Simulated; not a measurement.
# One crystal, many levels of theory: GeS (puckered layers in the stacking of the orthorhombic crystal)

Aim: the gap of GeS (puckered layers in the stacking of the orthorhombic crystal) at several levels of theory on one structure, with the time that each takes.

Calculated with an electronic-structure code; density functionals, hybrids and G0W0, plane waves, PAW.

## (1) The starting structure

The cell holds 8 atoms: 4 Ge and 4 S. Cell: a = 4.325 Å, b = 3.682 Å, c = 39.000 Å, α = 90.0°, β = 90.0°, γ = 90.0°. Regions: layer 1, 4 atoms (2 Ge and 2 S); layer 2, 4 atoms (2 Ge and 2 S). Vacuum lies along c.

The structure was relaxed with PBE-D3(BJ). The runs that relaxed it are not among those shown. The default PAW set here is soft_2. Its files were made with PBE. The Coulomb interaction is cut off across the vacuum.

## (2) PBE on the 4×6×1 mesh

Levels along a band path and on the mesh show where this functional puts the band edges.

This step: DFT, PBE, plane waves, PAW.

The input, input.yaml:

```yaml
crystal:
  lattice:
    - [4.3247791587, 0.0, 0.0]
    - [0.0, 3.6815728735, 0.0]
    - [0.0, 0.0, 39.0]
  atoms:
    - { symbol: Ge, position: [0.1213721527, 0.25, 0.3984705491] }
    - { symbol: Ge, position: [0.6252758821, 0.75, 0.465438222] }
    - { symbol: S, position: [0.4983958021, 0.75, 0.4043389755] }
    - { symbol: S, position: [1.0012918111, 0.25, 0.459036126] }
    - { symbol: Ge, position: [0.8786278473, 0.75, 0.6015294509] }
    - { symbol: Ge, position: [0.3747241179, 0.25, 0.534561778] }
    - { symbol: S, position: [0.5016041979, 0.25, 0.5956610245] }
    - { symbol: S, position: [-0.0012918111, 0.75, 0.540963874] }
  periodic: [true, true, false]
kpoints:
  mp_grid: { grid: [4, 6, 1] }
  band_path:
    path: [[0, 0, 0], [0.5, 0, 0], [0.5, 0.5, 0], [0, 0.5, 0], [0, 0, 0]]
    npoints: 10
hamiltonian:
  xc: pbe
scf:
  occupations: { method: fermi_dirac, width: 0.02 }
  n_extra_bands: 6
output:
  eigenvalues: true
  forces: true
  stress: true
  write_density: true
  write_potential: true
  elf: true
  volumetric_format: npy
```

Started as:

```console
$ dft run input.yaml --threads 3 --pin off --max-ram 92160MiB --backend cuda --events-out ev --progress --plain --runs-dir out --devices 1 --max-vram 13GiB
```

Numbers of over 12 decimals in the logs are rounded to 6 here.

What it wrote:

```text
scf.n_extra_bands = 6 over 40 filled bands (N_el = 80.0): the run solves 46 bands
GPUs: using 1 of 1 available (devices: 1).
Engine: dft, x86_64-unknown-linux-gnu
Pseudopotentials: kind: paw
Pseudopotential: Ge, paw, valence charge 14, recommended cutoff 420 eV (normal), Ge.paw
Pseudopotential: S, paw, valence charge 6, recommended cutoff 420 eV (normal), S.paw
Functional definition: PBE
  parameter kappa = 0.804
  parameter beta = 0.066725
  exchange = pbe_x(kappa = kappa, mu = beta*pi^2/3)
  correlation = pbe_c(beta = beta)
device memory: the entry about to start is reckoned to put 6.1 GiB on a device that reports 62.7 GiB free (of which the cap on the GPU budget leaves the run 13.0 GiB)
GPU FFT provider: cuFFT
GPU libraries: cuBLAS 13.8.2, cuFFT 12.4.0, cuSOLVER 12.3.4
Crystal: 8 atoms, lattice volume = 620.958 Å³
Basis set: ecut = 420 eV, 12173 PW (Γ), exchange–correlation on 60×50×540 points (8 copies of the dense FFT grid, shifted against one another)
Bands: 46, of which v1, the nominal top of the filled ones, is band 40 counted from 1 (39 counted from 0)
Symmetry: 4 space group operations
Space group: P21/m (ITA 11), of the structure as read, at distance tolerance 8.5e-5 Å
k-points: 12 of 24
Non-local potential: Ge, projectors of the file, l = 0: 2, l = 1: 2, l = 2: 3, l = 3: 1
Non-local potential: S, projectors of the file, l = 0: 2, l = 1: 2, l = 2: 2
PAW form: soft (Blöchl's): semilocal exchange-correlation on the pseudo side does not see the compensation charge
PAW one-centre angular grid: Ge, 590 points (default); XC on 64 Gauss nodes
PAW one-centre angular grid: S, 110 points (default); XC on 64 Gauss nodes
Initial density: superposition of atomic densities (neutral atoms: chi_scale 0, normalization atom), corrected by the library's trained network
Initial wavefunctions: pseudopotential atomic-orbital guess
GPU buffer pool allocated for 202500 grid points (all kernels)
GPU transforms: local potential and band sums: pruned to the plane-wave sphere, on 30×25×270
Functional: x = pbe(κ = 0.804, μ = 0.219515), c = pbe(β = 0.066725)
SCF iter   1: F=—  HF=-20790.201153 eV  |F-HF|=—  |Δ(HF+E_count)|=         —  Δρ=1.17e-3  dr2=2.99e-2  ethr=1.77e-3  ⟨swp⟩=10.5  Hψ=2641  notcnv=0
preconditioner: auto → Resta (q_TF=auto, 1.939 Å⁻¹)  ε∞=1.6  [insulator: Δε(μ)=1.508 eV  Ē_g=17.790 eV  σ=0.020 eV  W_gap=1.00  n_scr=76 (ndim 8)  ℏωp=13.3 eV  f_vac=0.700  D(μ)=0.00/eV (n_scr^D=0)  ε∞_Penn≈1.6  vacuum switching on, ρ_ref=2.3e-2 e/Å³]
SCF iter   2: F=—  HF=-20790.199005 eV  |F-HF|=—  |Δ(HF+E_count)|=   2.15e-3  Δρ=9.05e-4  dr2=5.15e-2  ethr=3.74e-5  ⟨swp⟩=5.6  Hψ=1656  notcnv=0  defer=22
SCF iter   3: F=—  HF=-20790.193287 eV  |F-HF|=—  |Δ(HF+E_count)|=   5.72e-3  Δρ=3.83e-4  dr2=3.74e-3  ethr=3.74e-5  ⟨swp⟩=3.2  Hψ=761  notcnv=0  defer=22
SCF iter   4: F=—  HF=-20790.193306 eV  |F-HF|=—  |Δ(HF+E_count)|=   1.95e-5  Δρ=1.53e-4  dr2=1.66e-4  ethr=4.68e-6  ⟨swp⟩=2.8  Hψ=742  notcnv=0  defer=22
SCF iter   5: F=—  HF=-20790.193418 eV  |F-HF|=—  |Δ(HF+E_count)|=   1.12e-4  Δρ=5.03e-5  dr2=1.61e-5  ethr=2.07e-7  ⟨swp⟩=3.0  Hψ=871  notcnv=0  defer=22
SCF iter   6: F=—  HF=-20790.193734 eV  |F-HF|=—  |Δ(HF+E_count)|=   3.16e-4  Δρ=1.27e-5  dr2=1.38e-6  ethr=2.01e-8  ⟨swp⟩=3.0  Hψ=1034  notcnv=0  defer=22
SCF iter   7: F=—  HF=-20790.193734 eV  |F-HF|=—  |Δ(HF+E_count)|=   3.19e-7  Δρ=5.07e-6  dr2=1.35e-7  ethr=1.72e-9  ⟨swp⟩=2.7  Hψ=1030  notcnv=0  defer=22
SCF iter   8: F=-20790.193734 eV  HF=-20790.193734 eV  |F-HF|=2.49e-8  |Δ(HF+E_count)|=   2.48e-7  Δρ=2.00e-6  dr2=3.07e-8  ethr=1.25e-10  ⟨swp⟩=20.9  Hψ=5585  notcnv=0
SCF 1 converged in 8 iterations: F = -20790.193734 eV  dr2 = 3.07e-8
  Residual-converged pass: ⟨swp⟩=1.0  Hψ=600  notcnv=0  max |occ|·‖R‖ = 7.0e-9 eV (tolerance 1.0e-8 eV)  dr2=3.07e-8  dr2_onsite=1.83e-8  max |Δocc| = 3.1e-26
[...]
device memory: the entry about to start is reckoned to put 4.5 GiB on a device that reports 64.4 GiB free (of which the cap on the GPU budget leaves the run 13.0 GiB)
NSCF: frozen V_eff on 41 k-points
SCF converged after 8 iterations
Free energy (F): -20790.193734 eV
Harris-Foulkes:  -20790.193734 eV  (|F-HF|=2.49e-8)
Internal energy: -20790.193734 eV  (E = F + TS)
E sigma→0 (E₀):  -20790.193734 eV
Fermi energy:    -4.187806 eV
--- Per-component energies (eV) ---
  E_band       = -1583.876900
  E_kinetic    = 862.072727
  E_local      = -240804.962373  (includes V_loc(G=0)·N_el)
  E_nonlocal   = 1771.273045
  E_hartree    = 119213.158483
  E_xc         = -688.075615
  E_vxc        = -603.557458  (∫ρ·V_xc dr)
  E_paw        = -10460.937408  (= ΣΔE_a)
  E_vpaw       = -1235.055239  (= ΣTr[D̂ρ^β])
  E_aug_tail   = 0.001312  (compensation charges beyond the density's cutoff)
  E_ewald      = 109317.276094
  E_smearing   = -0.000000  (= −TS)
  E_closure    = -0.000000  (closes the sum)
  Σ components = -20790.193734   (vs F -20790.193734, Δ=0.00e0)
--- Forces (eV/Å), atoms counted from 1 ---
  atom   1  Ge     0.00714362     0.00000000    -0.03730315
  atom   2  Ge    -0.01748112     0.00000000     0.00093224
  atom   3  S      0.00804915     0.00000000    -0.02790380
  atom   4  S     -0.01291081     0.00000000     0.01831119
  atom   5  Ge    -0.00714362     0.00000000     0.03730315
  atom   6  Ge     0.01748112     0.00000000    -0.00093224
  atom   7  S     -0.00804915     0.00000000     0.02790380
  atom   8  S      0.01291081     0.00000000    -0.01831119
  max |Σ_I F_I| component: 6.94e-18 eV/Å
--- 2D stress c σ (N/m, compression-positive) ---
        0.837852       0.000000       0.000000
        0.000000       0.850635       0.000000
        0.000000       0.000000       0.000000
  P = ½ c Tr σ = 0.8442 N/m
--- Band table (eV; the first three rows and the last of 12) ---
  k-point 0: bands = [... 36 lower, -6.5088, -6.4181, -5.3112, -4.9465, -3.4238, -2.3459, -2.0965, -2.0328, ... 2 higher]
  k-point 1: bands = [... 36 lower, -6.5090, -6.0290, -5.3286, -5.0989, -3.2182, -2.3664, -1.9046, -1.8978, ... 2 higher]
  k-point 2: bands = [... 36 lower, -6.2779, -5.9126, -5.6206, -5.5663, -3.3867, -3.1258, -2.5887, -2.3633, ... 2 higher]
  k-point 11: bands = [... 36 lower, -6.5333, -6.5333, -6.1445, -6.1445, -1.5902, -1.5902, -1.5481, -1.5481, ... 2 higher]
```

Wall time 8.1 s (1 × NVIDIA H100 80GB HBM3 (shared by 6 runs) with 3 threads of AMD EPYC 7R13 (Zen 3), shared host); peak memory 1.2 GiB; 8.2 s of CPU time.

This step gave:

| Item | Value |
| --- | --- |
| filled bands | 40 |
| gap | 1.523 eV |
| valence top at | Γ |
| conduction bottom at | Γ |
| least direct gap | 1.523 eV |
| cell height | 39.00 Å |
| thickness between outer atoms | 7.919 Å |
| ionisation potential (top face) | 4.947 eV |
| electron affinity (top face) | 3.424 eV |

Over mesh and path the gap is 1.523 eV, direct, at k = Γ.

## (3) PBE+SOC on the 4×6×1 mesh

This run has two-component orbitals with spin-orbit coupling.

This step: DFT, PBE with spin-orbit coupling, plane waves, PAW.

input.yaml, the sections that differ from step 2:

```yaml
kpoints:
  mp_grid: { grid: [4, 6, 1] }
  band_path:
    path: [[0.0, 0.0, 0.0], [0.5, 0.0, 0.0], [0.5, 0.5, 0.0], [0.0, 0.5, 0.0]]
    npoints: 1
scf:
  occupations: { method: fixed }
  n_extra_bands: 12
magnetization:
  noncollinear: true
  spin_orbit: true
output:
  eigenvalues: true
  forces: true
  stress: true
# crystal, hamiltonian: as in step 2
```

What it wrote:

```text
[...]
GPUs: using 1 of 1 available (devices: 1).
[...]
non-collinear run that drives no moment, with spin-orbit: no starting moment large enough to seed its density (crystal.atoms[].spin), no starting occupations that ask for one, no magnetisation constraint and no magnetic field, so the semilocal B_xc is pinned to zero
[...]
GPU FFT provider: cuFFT
GPU libraries: cuBLAS 13.8.2, cuFFT 12.4.0, cuSOLVER 12.3.4
Crystal: 8 atoms, lattice volume = 620.958 Å³
Basis set: ecut = 420 eV, 12173 PW (Γ), exchange–correlation on 60×50×540 points (8 copies of the dense FFT grid, shifted against one another)
Bands: 92, of which v1, the nominal top of the filled ones, is band 80 counted from 1 (79 counted from 0)
Symmetry: 4 space group operations + 4 with time reversal
[...]
k-points: 12 of 24
[...]
atom   4  S     -0.01405358     0.00000000     0.01767589
  atom   5  Ge    -0.00844633     0.00000000     0.03638612
  atom   6  Ge     0.01652491     0.00000000     0.00009212
  atom   7  S     -0.00672761     0.00000000     0.02733301
  atom   8  S      0.01405358     0.00000000    -0.01767589
  max |Σ_I F_I| component: 6.94e-18 eV/Å
--- 2D stress c σ (N/m, compression-positive) ---
        0.835260       0.000000       0.000000
        0.000000       0.840553       0.000000
        0.000000       0.000000       0.000000
  P = ½ c Tr σ = 0.8379 N/m
--- Band table (eV; the first three rows and the last of 12) ---
  k-point 0: bands = [... 76 lower, -5.3108, -5.3108, -4.9462, -4.9462, -3.4280, -3.4280, -2.3517, -2.3517, ... 8 higher]
  k-point 1: bands = [... 76 lower, -5.3281, -5.3281, -5.0986, -5.0986, -3.2236, -3.2236, -2.3742, -2.3742, ... 8 higher]
  k-point 2: bands = [... 76 lower, -5.6211, -5.6211, -5.5656, -5.5656, -3.3929, -3.3929, -3.1267, -3.1267, ... 8 higher]
  k-point 11: bands = [... 76 lower, -6.1447, -6.1447, -6.1447, -6.1447, -1.6055, -1.6055, -1.6055, -1.6055, ... 8 higher]
[key lines of the parts left out:]
SCF converged after 9 iterations
Magnetization: |M| = 0.0000 μB,  M = (+0.0000, +0.0000, +0.0000) μB
Free energy (F): -20790.606375 eV
Fermi energy:    -4.946250 eV
```

The job ended after 9.4 s (1 × NVIDIA H100 80GB HBM3 (shared by 6 runs) with 3 threads; peak memory 1.3 GiB).

Numbers from this step:

* gap: 1.518 eV
* valence top at: Γ
* conduction bottom at: Γ
* least direct gap: 1.518 eV
* cell height: 39.00 Å
* thickness between outer atoms: 7.919 Å
* ionisation potential (top face): 4.946 eV
* electron affinity (top face): 3.428 eV

Over mesh and listed points the gap is 1.518 eV, direct, at k = Γ. PBE+SOC against PBE: 1.518 − 1.523 = −0.005 eV, with the same mesh, set of files (read in its fully relativistic form for the spin-orbit run) and cutoff, and both edges at the same k points. The spin-orbit run sees mesh and listed points alone, so its gap is an upper bound: the coupling can move an edge off these points, and the change over the zone, its sign included where it is small, is not known.

## (4) HSE06 on the 4×6×1 mesh

HSE06 mixes in a quarter of exact exchange at short range.

This step: DFT, HSE06, plane waves, PAW.

input.yaml: that of step 3 with these lines changed.

```diff
@@ -21,12 +21,7 @@
 hamiltonian:
-  xc: pbe
+  xc: hse06
 scf:
   occupations: { method: fixed }
-  n_extra_bands: 12
-magnetization:
-  noncollinear: true
-  spin_orbit: true
+  n_extra_bands: 6
 output:
   eigenvalues: true
-  forces: true
-  stress: true
```

What it wrote:

```text
[...]
GPUs: using 1 of 1 available (devices: 1).
[...]
davidson cushion auto → on  (no smearing: the cushion is to keep the highest requested band from converging to the state above it; pin scf.eigensolver.cushion to override)
[...]
GPU FFT provider: cuFFT
GPU libraries: cuBLAS 13.8.2, cuFFT 12.4.0, cuSOLVER 12.3.4
Crystal: 8 atoms, lattice volume = 620.958 Å³
Basis set: ecut = 420 eV, 12173 PW (Γ)
[...]
k-point 0: bands = [... 36 lower, -7.1583, -7.0120, -5.8202, -5.3904, -3.2018, -2.0679, -1.8009, -1.7489, ... 2 higher]
  k-point 1: bands = [... 36 lower, -7.1238, -6.5459, -5.8372, -5.5462, -2.9722, -2.0742, -1.5754, -1.5343, ... 2 higher]
  k-point 2: bands = [... 36 lower, -6.8560, -6.4208, -6.1277, -6.0118, -3.1768, -2.8806, -2.2749, -2.0631, ... 2 higher]
  k-point 11: bands = [... 36 lower, -7.1682, -7.1682, -6.7465, -6.7465, -1.2349, -1.2349, -1.1978, -1.1978, ... 2 higher]
  the weakly bound empty levels are not read free of the cell's end (exact_exchange)
[key lines of the parts left out:]
Free energy (F): -20795.228059 eV
Fermi energy:    -5.374004 eV
```

The job ended after 36 s (1 × NVIDIA H100 80GB HBM3 (shared by 6 runs) with 3 threads; peak memory 2 GiB; 60 s of CPU time).

Numbers from this step:

* gap: 2.172 eV
* valence top at: X
* conduction bottom at: Γ
* least direct gap: 2.189 eV
* ionisation potential (top face): 5.374 eV
* electron affinity (top face): 3.202 eV
* exact-exchange fraction: 0.25

Over mesh and listed points the gap is 2.172 eV, from k = (0.500, 0.000, 0.000) to k = Γ. The least direct gap found is 2.189 eV, at k = Γ. HSE06 against PBE: 2.172 − 1.523 = +0.649 eV. Mesh, set of files and cutoff are the same, but the valence top lies at another k point, so this need not be the shift of one pair of states.

## (5) G0W0@PBE, 6×6×1 mesh, 1203 empty bands, screening to 90 eV

G0W0 replaces the xc potential by a self-energy built once from the orbitals of the start. Levels are corrected in the window of bands that the input names, at points of the mesh.

This step: G0W0 on PBE, plane waves, PAW.

input.yaml: that of step 4 with these lines changed.

```diff
@@ -16,12 +16,13 @@
 kpoints:
-  mp_grid: { grid: [4, 6, 1] }
-  band_path:
-    path: [[0.0, 0.0, 0.0], [0.5, 0.0, 0.0], [0.5, 0.5, 0.0], [0.0, 0.5, 0.0]]
-    npoints: 1
+  mp_grid: { grid: [6, 6, 1] }
 hamiltonian:
-  xc: hse06
+  xc: pbe
 scf:
   occupations: { method: fixed }
-  n_extra_bands: 6
-output:
-  eigenvalues: true
+  convergence: { dr2_threshold: 1.0e-10 }
+gw:
+  n_empty_bands: 1203
+  ecut_chi: 90.0
+  qp_bands: [v2, c2]
+  qp_kpoints: band_edges
+  screening: { model: contour_deformation }
```

What it wrote:

```text
GPUs: using 1 of 1 available (devices: 1).
[...]
GPU FFT provider: cuFFT
GPU libraries: cuBLAS 13.8.2, cuFFT 12.4.0, cuSOLVER 12.3.4
Crystal: 8 atoms, lattice volume = 620.958 Å³
Basis set: ecut = 420 eV, 12173 PW (Γ)
Bands: 48, of which v1, the nominal top of the filled ones, is band 40 counted from 1 (39 counted from 0)
[... 1 set-up line as in the run before ...]
[...]
k-points: 16 of 36
[...]
1    42     -2.3668    -8.4800    -3.6452   -12.5028  0.7524    -1.9859    -1.9892  root
[...]
13    39     -5.4610   -16.5201     1.3544   -14.6665  0.7316    -5.9660    -5.9602  root
    13    40     -5.4052   -16.4124     1.3628   -14.5343  0.7318    -5.9266    -5.9204  root
    13    41     -2.4566    -9.0330    -3.6254   -13.0676  0.7546    -2.0437    -2.0474  root
    13    42     -2.3807    -8.2711    -3.6562   -12.2972  0.7563    -2.0076    -2.0107  root
[key lines of the parts left out:]
SCF converged after 10 iterations
Free energy (F): -20790.187362 eV
Fermi energy:    -4.946380 eV
```

Wall time 3.1 min (1 × NVIDIA H100 80GB HBM3 (shared by 6 runs) with 3 threads); peak memory 8.8 GiB; 5.5 min of CPU time.

Numbers from this step:

- bands summed: 1243
- plane waves in the screening matrix: 1227
- G0W0 gap over the corrected points: 2.242 eV
- k of the valence top: 0.3333, 0, 0
- k of the conduction bottom: 0, 0, 0
- starting gap on the mesh: 1.522 eV
- Z at the valence top: 0.7375
- Z at the conduction bottom: 0.7660
- least direct G0W0 gap over the corrected points: 2.246 eV

Over 12 of 16 irreducible mesh points the G0W0 gap is 2.242 eV, from k = (0.333, 0.000, 0.000) to k = Γ. The PBE gap of this run on the mesh is 1.522 eV. Other states bound it: the two that bound the G0W0 gap lie 1.555 eV apart in PBE, so state for state the correction is 2.242 − 1.555 = +0.687 eV, while gap against gap it is 2.242 − 1.522 = +0.720 eV.

## (6) Gap and time by level

Each gap is the least one over the points named; times are wall times on shared hosts, not benchmarks. A G0W0 time includes the run's own self-consistent start. Runs with listed points see these and the mesh alone, so an edge that moves elsewhere is missed. Rows marked * are further runs, not shown as steps, whose inputs differ from the G0W0 step on the same start in the columns given; solver thresholds can differ too.

| level | mesh | files, cutoff | bands summed, screening | points | gap (eV) | valence top | conduction bottom | least direct gap (eV) | time |
| --- | --- | --- | --- | --- | --- | --- | --- | --- | --- |
| PBE | 4×6×1 | soft_2 PAW, 420 eV | - | mesh and path | 1.523 | Γ | Γ | 1.523 | 8.1 s |
| PBE+SOC | 4×6×1 | soft_2 PAW, 420 eV | - | mesh and listed points | 1.518 | Γ | Γ | 1.518 | 9.4 s |
| HSE06 | 4×6×1 | soft_2 PAW, 420 eV | - | mesh and listed points | 2.172 | (0.500, 0.000, 0.000) | Γ | 2.189 | 36 s |
| G0W0@PBE* | 6×6×1 | soft_2 PAW, 420 eV | 538, 50 eV | 12 of 16 irreducible mesh points | 2.111 | (0.333, 0.000, 0.000) | Γ | 2.117 | 64 s |
| G0W0@PBE | 6×6×1 | soft_2 PAW, 420 eV | 1243, 90 eV | 12 of 16 irreducible mesh points | 2.242 | (0.333, 0.000, 0.000) | Γ | 2.246 | 3.1 min |

## (7) What came out

- PBE, over mesh and path: 1.523 eV
- PBE+SOC, over mesh and listed points: 1.518 eV
- HSE06, over mesh and listed points: 2.172 eV
- G0W0@PBE (1243 bands, 6×6×1), over 12 of 16 irreducible mesh points: 2.242 eV
- known limits: finite bands, screening cutoff and k mesh; no spin-orbit coupling in G0W0

**Reading.** The rows run from 1.518 eV (PBE+SOC) to 2.242 eV (G0W0@PBE (1243 bands, 6×6×1)). They differ in mesh, bands and screening cutoff of G0W0 and the points over which the gap was sought as well as in level, so only pairs that share these are like for like. PBE+SOC against PBE: 1.518 − 1.523 = −0.005 eV, with the same mesh, set of files (read in its fully relativistic form for the spin-orbit run) and cutoff, and both edges at the same k points. The spin-orbit run sees mesh and listed points alone, so its gap is an upper bound: the coupling can move an edge off these points, and the change over the zone, its sign included where it is small, is not known. G0W0@PBE (1243 bands, 6×6×1) moves the gap of its own start on the mesh by 2.242 − 1.522 = +0.720 eV, with other states at the edges (they lie 1.555 eV apart at the start). Both edges that PBE shows over mesh and path lie at k points where levels were corrected. G0W0 has the valence top at another k point than that. Levels at other points were not corrected, so a lower G0W0 gap elsewhere in the zone is not ruled out. What spin-orbit coupling does to the G0W0 levels was not computed, so no sum with the G0W0 gap is formed. For G0W0@PBE: from 538 bands and 50 eV to 1243 bands and 90 eV the gap moves by 2.242 − 2.111 = +0.131 eV; bands and screening cutoff rise together, so their parts are not told apart. Two runs can't test a law of convergence, so the limit is not known. The G0W0 runs are scalar-relativistic. No pair of G0W0 runs that differ in the mesh alone is shown (6×6×1 is a supercell whose nearest images lie 22 Å apart), so the error from the mesh is not known here. G0W0 is shown with one set of atomic data (soft_2 PAW), so the error from the files is not known here.

[Paths, hosts, dates, memory and timing lines, banners, echoed tables and standing remarks are left out of the program output.]

[Logs are printed without paths, hosts, clocks, repeated set-up lines and the standing remarks that a program may print on its own settings, such as how far it seeks lower states.]

[Runs of the session that timed out or met a known fault of the program may be left out.]

[Cells called generated may have been cut or substituted from an entry of the Crystallography Open Database or the Materials Project.]

[Hosts, paths, dates, database ids (printed as entryN), source tags and the programs' standing remarks are cut or masked in the printed files.]
